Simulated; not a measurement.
# What went wrong? random cubic perovskite alloy of BaHfO3 and BaTiO3 (135 atoms)

Program: an electronic-structure code. The cell: 27 Ba, 18 Hf, 81 O and 9 Ti.

Input file input.yaml:

```yaml
crystal:
  lattice:
    - [12.3399, 0.0, 0.0]
    - [0.0, 12.3399, 0.0]
    - [0.0, 0.0, 12.3399]
  atoms:
    - { symbol: Ba, position: [0.00142, 0.99953, 0.99587], spin: 2.0 }
    - { symbol: Hf, position: [0.16601, 0.16829, 0.16568] }
    - { symbol: O, position: [0.16468, 0.16623, 0.9997] }
    - { symbol: O, position: [0.00107, 0.16818, 0.16916] }
    - { symbol: O, position: [0.16414, 0.00033, 0.16819] }
    - { symbol: Ba, position: [0.99925, 0.00047, 0.33292] }
    - { symbol: Ti, position: [0.16795, 0.16686, 0.49902] }
    - { symbol: O, position: [0.16666, 0.16699, 0.33229] }
    - { symbol: O, position: [0.0018, 0.16597, 0.50039] }
    - { symbol: O, position: [0.16569, 0.99993, 0.50089] }
    - { symbol: Ba, position: [0.99769, 0.00088, 0.66662] }
    - { symbol: Hf, position: [0.16593, 0.16401, 0.83253] }
    - { symbol: O, position: [0.16866, 0.16742, 0.66622] }
    - { symbol: O, position: [0.99593, 0.16716, 0.83326] }
    - { symbol: O, position: [0.16496, 0.99844, 0.8329] }
    - { symbol: Ba, position: [0.99995, 0.33482, 0.99875] }
    - { symbol: Ti, position: [0.16738, 0.50152, 0.16691] }
    - { symbol: O, position: [0.16678, 0.50024, 0.00193] }
    [... 111 atom lines left out ...]
    - { symbol: O, position: [0.83083, 0.66755, 0.50097] }
    - { symbol: Ba, position: [0.66672, 0.66903, 0.66563] }
    - { symbol: Hf, position: [0.83182, 0.83275, 0.83247] }
    - { symbol: O, position: [0.83194, 0.83227, 0.66599] }
    - { symbol: O, position: [0.6681, 0.83021, 0.8316] }
    - { symbol: O, position: [0.83265, 0.6647, 0.83253] }
kpoints:
  mp_grid: { grid: [1, 1, 1] }
hamiltonian:
  xc: pbe
scf:
  occupations: { method: fixed }
  max_iter: 100
output:
  forces: true
```

Started as:

```
$ dft run input.yaml --threads 8 --pin off --max-ram 15872MiB --backend cpu --events-out ev --progress --plain --runs-dir out
```

Output:

```text
Error: inconsistent input (magnetization.spin_polarized): false but per-atom `spin:`, `per_species`, `initial_magnetization`, `magnetic_field`, or `spin_locking` is set
```

Wall time 0.02 s (8 threads of Arm Neoverse V2, shared host); peak memory 0.031 GiB.

Q: Name the fault and the fix.

A moment without spin polarisation: crystal.atoms[0].spin = 2.0 and starting moments = "other".

The fix is to switch spin polarisation on, or take the moment out.

The program refused it before any cycle.

[Logs are printed without paths, hosts, clocks, repeated set-up lines and the standing remarks that a program may print on its own settings, such as how far it seeks lower states.]

[Hosts, paths, dates, database ids (printed as entryN), source tags and the programs' standing remarks are cut or masked in the printed files.]
